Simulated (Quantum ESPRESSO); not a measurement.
# Al3GaAs4 (alloy, x = 0.25, one random ordering in a cell of 16 atoms, cell built by hand): band edges, effective masses and transport, part 3 of 7

Wanted: the gap, valleys, effective masses and constant-relaxation-time transport of Al3GaAs4 (alloy, x = 0.25, one random ordering in a cell of 16 atoms, cell built by hand).

Quantum ESPRESSO 7.5; DFT PBEsol, scalar-relativistic, plane waves, GBRV ultrasoft pseudopotentials.

So far, gap on the ground-state mesh (eV): step 2 (a first look on a coarse mesh) 1.08; step 3 (relaxing the structure) 1.06. The relaxed cell has a, b, c = 4.016, 8.026, 11.335 Å (conventional setting).

The structure was built from a prototype and need not be the compound's stable phase.

## Step 4: Ground state

The self-consistent density of the unstrained cell, on which its band runs build.

File scf.in:

```
 &control
    calculation='scf',
    prefix='x',
    outdir='./tmp',
    pseudo_dir='./pseudo',
    tprnfor=.true.,
    tstress=.true.,
 /
 &system
    ibrav=0,
    nat=8,
    ntyp=3,
    ecutwfc=45.0,
    ecutrho=270.0,
    occupations='fixed',
    nbnd=26,
 /
 &electrons
    conv_thr=1.0d-12,
    mixing_beta=0.7,
    electron_maxstep=100,
 /
ATOMIC_SPECIES
 Ga     69.7230  Ga.upf
 Al     26.9815  Al.upf
 As     74.9216  As.upf
CELL_PARAMETERS angstrom
     4.016329037    0.000000000    0.000000000
     0.000000000    4.013099232    5.667697450
     0.000000000   -4.013099232    5.667697450
ATOMIC_POSITIONS crystal
 Ga     0.000000000   0.000072043   0.000072043
 Al     0.500000000   0.499495421   0.000447937
 Al     0.000000000   0.499793026   0.499793026
 Al     0.500000000   0.000447937   0.499495421
 As     0.000000000   0.375441329   0.874894706
 As     0.500000000   0.874758951   0.874758951
 As     0.000000000   0.874894706   0.375441329
 As     0.500000000   0.375096588   0.375096588
K_POINTS automatic
 6 4 4 0 0 0
```

Started as:

```bash
$ OMP_NUM_THREADS=1 mpirun -n 4 pw.x -nk 4 -in scf.in > scf.out
```

What it wrote:

```text
[banner, memory and clock lines left out]
Program PWSCF v.7.5

     Message from routine setup:
     using ibrav=0 with symmetry is DISCOURAGED, use correct ibrav instead

     G-vector sticks info

     bravais-lattice index     =            0
     lattice parameter (alat)  =       7.5898  a.u.
     unit-cell volume          =    1232.9414 (a.u.)^3
     number of atoms/cell      =            8
     number of atomic types    =            3
     number of electrons       =        48.00
     number of Kohn-Sham states=           26
     kinetic-energy cutoff     =      45.0000  Ry
     charge density cutoff     =     270.0000  Ry
     scf convergence threshold =      1.0E-12
     mixing beta               =       0.7000
     number of iterations used =            8  plain     mixing
     Exchange-correlation= SLA  PW   PSX  PSC
                           (   1   4  10   8   0   0   0)

     celldm(1)=   7.589762  celldm(2)=   0.000000  celldm(3)=   0.000000
     celldm(4)=   0.000000  celldm(5)=   0.000000  celldm(6)=   0.000000

     crystal axes: (cart. coord. in units of alat)
               a(1) = (   1.000000   0.000000   0.000000 )
               a(2) = (   0.000000   0.999196   1.411164 )
               a(3) = (   0.000000  -0.999196   1.411164 )

     reciprocal axes: (cart. coord. in units 2 pi/alat)
               b(1) = (  1.000000  0.000000 -0.000000 )
               b(2) = ( -0.000000  0.500402  0.354318 )
               b(3) = (  0.000000 -0.500402  0.354318 )

     PseudoPot. # 1 for Ga read from file:
     ./pseudo/Ga.upf
     Pseudo is Ultrasoft + core correction, Zval = 19.0
     Using radial grid of  871 points,  6 beta functions with:
                l(1) =   0
                l(2) =   0
                l(3) =   1
                l(4) =   1
                l(5) =   2
                l(6) =   2
     Q(r) pseudized with  8 coefficients,  rinner =    1.250   1.250   1.250
                                                       1.250   1.250

     PseudoPot. # 2 for Al read from file:
     ./pseudo/Al.upf
     Pseudo is Ultrasoft + core correction, Zval =  3.0
     Using radial grid of  893 points,  3 beta functions with:
                l(1) =   0
                l(2) =   1
                l(3) =   2
     Q(r) pseudized with  8 coefficients,  rinner =    0.900   0.900   0.900
                                                       0.900   0.900

     PseudoPot. # 3 for As read from file:
     ./pseudo/As.upf
     Pseudo is Ultrasoft + core correction, Zval =  5.0
     Using radial grid of  875 points,  6 beta functions with:
                l(1) =   0
                l(2) =   0
                l(3) =   1
                l(4) =   1
                l(5) =   2
                l(6) =   2
     Q(r) pseudized with  8 coefficients,  rinner =    1.300   1.300   1.300
                                                       1.300   1.300

     atomic species   valence    mass     pseudopotential
     Ga               19.00    69.72300     Ga( 1.00)
     Al                3.00    26.98150     Al( 1.00)
     As                5.00    74.92160     As( 1.00)

      4 Sym. Ops. (no inversion) found

   Cartesian axes

     site n.     atom                  positions (alat units)
         1        Ga     tau(   1) = (   0.0000000  -0.0000000   0.0002033  )
         2        Al     tau(   2) = (   0.5000000   0.4986462   0.7055019  )
         3        Al     tau(   3) = (   0.0000000   0.0000000   1.4105795  )
         4        Al     tau(   4) = (   0.5000000  -0.4986462   0.7055019  )
         5        As     tau(   5) = (   0.0000000  -0.4990517   1.7644287  )
         6        As     tau(   6) = (   0.5000000   0.0000000   2.4688560  )
         7        As     tau(   7) = (   0.0000000   0.4990517   1.7644287  )
         8        As     tau(   8) = (   0.5000000   0.0000000   1.0586453  )

     number of k points=    28
                       cart. coord. in units 2pi/alat
        k(    1) = (   0.0000000   0.0000000   0.0000000), wk =   0.0208333
        k(    2) = (   0.0000000  -0.1251006   0.0885794), wk =   0.0833333
        k(    3) = (   0.0000000   0.2502012  -0.1771588), wk =   0.0416667
        k(    4) = (   0.0000000   0.0000000   0.1771588), wk =   0.0416667
        k(    5) = (   0.0000000   0.3753018  -0.0885794), wk =   0.0833333
        k(    6) = (   0.0000000   0.2502012   0.0000000), wk =   0.0416667
        k(    7) = (   0.0000000   0.0000000  -0.3543175), wk =   0.0208333
        k(    8) = (   0.1666667   0.0000000   0.0000000), wk =   0.0416667
        k(    9) = (   0.1666667  -0.1251006   0.0885794), wk =   0.1666667
        k(   10) = (   0.1666667   0.2502012  -0.1771588), wk =   0.0833333
        k(   11) = (   0.1666667   0.0000000   0.1771588), wk =   0.0833333
        k(   12) = (   0.1666667   0.3753018  -0.0885794), wk =   0.1666667
        k(   13) = (   0.1666667   0.2502012   0.0000000), wk =   0.0833333
        k(   14) = (   0.1666667   0.0000000  -0.3543175), wk =   0.0416667
        k(   15) = (   0.3333333   0.0000000   0.0000000), wk =   0.0416667
        k(   16) = (   0.3333333  -0.1251006   0.0885794), wk =   0.1666667
[...]
k(   21) = (   0.3333333   0.0000000  -0.3543175), wk =   0.0416667
        k(   22) = (  -0.5000000   0.0000000   0.0000000), wk =   0.0208333
        k(   23) = (  -0.5000000  -0.1251006   0.0885794), wk =   0.0833333
        k(   24) = (  -0.5000000   0.2502012  -0.1771588), wk =   0.0416667
        k(   25) = (  -0.5000000   0.0000000   0.1771588), wk =   0.0416667
        k(   26) = (  -0.5000000   0.3753018  -0.0885794), wk =   0.0833333
        k(   27) = (  -0.5000000   0.2502012   0.0000000), wk =   0.0416667
        k(   28) = (  -0.5000000   0.0000000  -0.3543175), wk =   0.0208333

     Dense  grid:    92381 G-vectors     FFT dimensions: (  40,  72,  72)

     Smooth grid:    50305 G-vectors     FFT dimensions: (  36,  60,  60)

     Initial potential from superposition of free atoms

     starting charge      46.9920, renormalised to      48.0000
     Starting wfcs are   40 randomized atomic wfcs

     per-process dynamical memory:    86.4 Mb

     Self-consistent Calculation

     iteration #  1     ecut=    45.00 Ry     beta= 0.70
     Davidson diagonalization with overlap
     ethr =  1.00E-02,  avg # of iterations =  2.2

     total energy              =    -594.64072007 Ry
     estimated scf accuracy    <       1.08983209 Ry

     iteration #  2     ecut=    45.00 Ry     beta= 0.70
     Davidson diagonalization with overlap
     ethr =  2.27E-03,  avg # of iterations =  3.0

     total energy              =    -595.01278034 Ry
[...]
total energy              =    -595.15031861 Ry
     estimated scf accuracy    <       0.00000048 Ry

     iteration #  9     ecut=    45.00 Ry     beta= 0.70
     Davidson diagonalization with overlap
     ethr =  1.00E-09,  avg # of iterations =  4.9

     total energy              =    -595.15031884 Ry
     estimated scf accuracy    <       0.00000009 Ry

     iteration # 10     ecut=    45.00 Ry     beta= 0.70
     Davidson diagonalization with overlap
     ethr =  1.94E-10,  avg # of iterations =  3.9

     total energy              =    -595.15031888 Ry
     estimated scf accuracy    <       0.00000001 Ry

     iteration # 11     ecut=    45.00 Ry     beta= 0.70
     Davidson diagonalization with overlap
     ethr =  2.21E-11,  avg # of iterations =  4.9

     total energy              =    -595.15031889 Ry
     estimated scf accuracy    <          2.5E-09 Ry

     iteration # 12     ecut=    45.00 Ry     beta= 0.70
     Davidson diagonalization with overlap
     ethr =  5.22E-12,  avg # of iterations =  3.3

     total energy              =    -595.15031889 Ry
     estimated scf accuracy    <          2.1E-10 Ry

     iteration # 13     ecut=    45.00 Ry     beta= 0.70
     Davidson diagonalization with overlap
     ethr =  4.44E-13,  avg # of iterations =  5.0

     total energy              =    -595.15031889 Ry
     estimated scf accuracy    <          6.7E-11 Ry

     iteration # 14     ecut=    45.00 Ry     beta= 0.70
     Davidson diagonalization with overlap
     ethr =  1.39E-13,  avg # of iterations =  2.7

     total energy              =    -595.15031889 Ry
     estimated scf accuracy    <          4.5E-12 Ry

     iteration # 15     ecut=    45.00 Ry     beta= 0.70
     Davidson diagonalization with overlap
     ethr =  1.00E-13,  avg # of iterations =  1.2

     End of self-consistent calculation

          k = 0.0000 0.0000 0.0000 (  6275 PWs)   bands (ev):

   -88.5412 -88.5408 -88.5396  -9.1770  -9.1558  -9.1213  -9.0766  -9.0661
    -6.7902  -5.3346  -5.2274  -4.6880  -0.8902  -0.4039  -0.2998   2.9764
     2.9866   4.3589   4.3717   4.3900   4.4075   5.2870   5.2917   5.2923
     6.3540   6.6429

          k = 0.0000-0.1251 0.0886 (  6269 PWs)   bands (ev):

   -88.5413 -88.5407 -88.5395  -9.1773  -9.1558  -9.1213  -9.0765  -9.0661
    -6.6332  -5.6018  -5.2100  -4.8034  -0.5979  -0.1126   0.1861   2.5273
     3.1305   3.4589   3.7310   4.0935   4.4728   4.4864   5.1134   5.1179
     6.8968   7.1167

          k = 0.0000 0.2502-0.1772 (  6280 PWs)   bands (ev):

   -88.5413 -88.5408 -88.5395  -9.1777  -9.1557  -9.1213  -9.0765  -9.0661
    -6.2672  -6.0999  -5.0661  -5.0009  -0.3180   0.1387   1.5861   1.8535
     2.3869   2.4746   3.5328   3.5778   4.6855   4.6987   4.8256   4.8340
     7.1924   7.6790

          k = 0.0000 0.0000 0.1772 (  6267 PWs)   bands (ev):

   -88.5413 -88.5407 -88.5395  -9.1782  -9.1549  -9.1213  -9.0766  -9.0661
    -6.5797  -5.3890  -5.2744  -5.1454  -0.4206   0.0066   0.3427   3.2025
     3.2089   3.2945   3.3493   3.7618   4.3244   4.3401   4.7547   4.7579
     6.8363   7.5922

          k = 0.0000 0.3753-0.0886 (  6272 PWs)   bands (ev):

   -88.5414 -88.5407 -88.5395  -9.1785  -9.1549  -9.1214  -9.0766  -9.0661
    -6.2437  -5.8578  -5.4916  -4.9639  -0.2391   0.7644   1.1594   2.0088
     2.2536   3.2110   3.5101   3.5572   3.8303   4.3271   4.3661   4.7438
     7.5431   7.8973

          k = 0.0000 0.2502 0.0000 (  6276 PWs)   bands (ev):

   -88.5413 -88.5408 -88.5395  -9.1777  -9.1557  -9.1213  -9.0765  -9.0661
[...]
7.3234   7.8144

          k = 0.0000 0.0000-0.3543 (  6302 PWs)   bands (ev):

[...]
7.4898   7.7112

          k = 0.1667 0.0000 0.0000 (  6268 PWs)   bands (ev):

[...]
7.0315   7.7347

          k = 0.1667-0.1251 0.0886 (  6270 PWs)   bands (ev):

[...]
7.8341   8.1260

          k = 0.1667 0.2502-0.1772 (  6282 PWs)   bands (ev):

[...]
8.2950   8.6530

          k = 0.1667 0.0000 0.1772 (  6283 PWs)   bands (ev):

[...]
7.2963   7.7457

          k = 0.1667 0.3753-0.0886 (  6284 PWs)   bands (ev):

[...]
8.0213   8.4705

          k = 0.1667 0.2502 0.0000 (  6278 PWs)   bands (ev):

[...]
8.0374   8.4043

          k = 0.1667 0.0000-0.3543 (  6296 PWs)   bands (ev):

[...]
k = 0.3333 0.0000 0.0000 (  6274 PWs)   bands (ev):

[...]
k = 0.3333-0.1251 0.0886 (  6274 PWs)   bands (ev):

[...]
k = 0.3333 0.2502-0.1772 (  6276 PWs)   bands (ev):

[...]
k = 0.3333 0.0000 0.1772 (  6293 PWs)   bands (ev):

[...]
k = 0.3333 0.3753-0.0886 (  6293 PWs)   bands (ev):

[...]
k = 0.3333 0.2502 0.0000 (  6294 PWs)   bands (ev):

[...]
k = 0.3333 0.0000-0.3543 (  6290 PWs)   bands (ev):

[...]
7.1032   7.2830

          k =-0.5000 0.0000 0.0000 (  6264 PWs)   bands (ev):

[...]
8.3259   8.5004

          k =-0.5000-0.1251 0.0886 (  6300 PWs)   bands (ev):

[...]
8.2262   8.4271

          k =-0.5000 0.2502-0.1772 (  6296 PWs)   bands (ev):

[...]
7.4330   7.6666

          k =-0.5000 0.0000 0.1772 (  6318 PWs)   bands (ev):

[...]
7.6563   7.7055

          k =-0.5000 0.3753-0.0886 (  6296 PWs)   bands (ev):

[...]
-5.2747  -5.1791  -4.8187  -4.7949  -0.9065  -0.2164  -0.1306  -0.0036
     2.5173   2.5438   3.1471   3.1483   3.4279   3.4864   4.0969   4.1309
     6.9398   7.0828

          k =-0.5000 0.2502 0.0000 (  6290 PWs)   bands (ev):

   -88.5413 -88.5407 -88.5398  -9.1813  -9.1507  -9.1268  -9.0769  -9.0681
    -5.1430  -5.0659  -5.0042  -4.9512  -0.7247  -0.0923   0.1798   0.3873
     2.3970   2.4940   2.6064   2.6197   3.1271   3.1449   3.6484   3.6524
     7.9093   7.9851

          k =-0.5000 0.0000-0.3543 (  6312 PWs)   bands (ev):

   -88.5414 -88.5408 -88.5397  -9.1817  -9.1497  -9.1273  -9.0769  -9.0680
    -5.3407  -5.2357  -4.6937  -4.6917  -1.1027  -0.4059  -0.3456  -0.2321
     2.9873   2.9925   2.9935   3.0005   4.3636   4.3739   4.4053   4.4180
     6.5526   6.6232

     highest occupied, lowest unoccupied level (ev):     5.2923    6.3540

!    total energy              =    -595.15031889 Ry
     estimated scf accuracy    <          9.4E-14 Ry

     The total energy is the sum of the following terms:
     one-electron contribution =    -489.81471827 Ry
     hartree contribution      =     262.56697569 Ry
     xc contribution           =    -185.93979160 Ry
     ewald contribution        =    -181.96278471 Ry

     convergence has been achieved in  15 iterations

     Forces acting on atoms (cartesian axes, Ry/au):

     atom    1 type  1   force =     0.00000000   -0.00000000   -0.00002267
     atom    2 type  2   force =     0.00000000   -0.00001940    0.00000759
     atom    3 type  2   force =     0.00000000   -0.00000000    0.00003218
     atom    4 type  2   force =     0.00000000    0.00001940    0.00000759
     atom    5 type  3   force =     0.00000000   -0.00002593   -0.00000265
     atom    6 type  3   force =     0.00000000    0.00000000   -0.00002943
     atom    7 type  3   force =     0.00000000    0.00002593   -0.00000265
     atom    8 type  3   force =     0.00000000    0.00000000    0.00001003

     Total force =     0.000069     Total SCF correction =     0.000000

     Computing stress (Cartesian axis) and pressure

          total   stress  (Ry/bohr**3)                   (kbar)     P=        0.03
   0.00000010   0.00000000   0.00000000            0.02        0.00        0.00
   0.00000000   0.00000026  -0.00000000            0.00        0.04       -0.00
   0.00000000   0.00000000   0.00000023            0.00        0.00        0.03

     XML data file, charge density, pseudopotentials, collected wavefunctions
```

Run time: 46 s. Hardware: 4 MPI ranks of Arm Neoverse V2, shared host; peak memory 0.21 GiB.

Numbers from this step:

```yaml
free_energy: -8097.4326 eV
energy_per_atom: -1012.1791 eV
pressure: 0.003000 GPa
```

At this level the gap is 1.06 eV on the k-mesh of the self-consistent run, which can miss the band edges.

(Part 3 of 7 ends here.)

[Launcher and loader lines and one remark on files are left out of these logs.]

[Logs are printed without paths, hosts, clocks, repeated set-up lines and the standing remarks that a program may print on its own settings, such as how far it seeks lower states.]

[Hosts, paths, dates, database ids (printed as entryN), source tags and the programs' standing remarks are cut or masked in the printed files.]
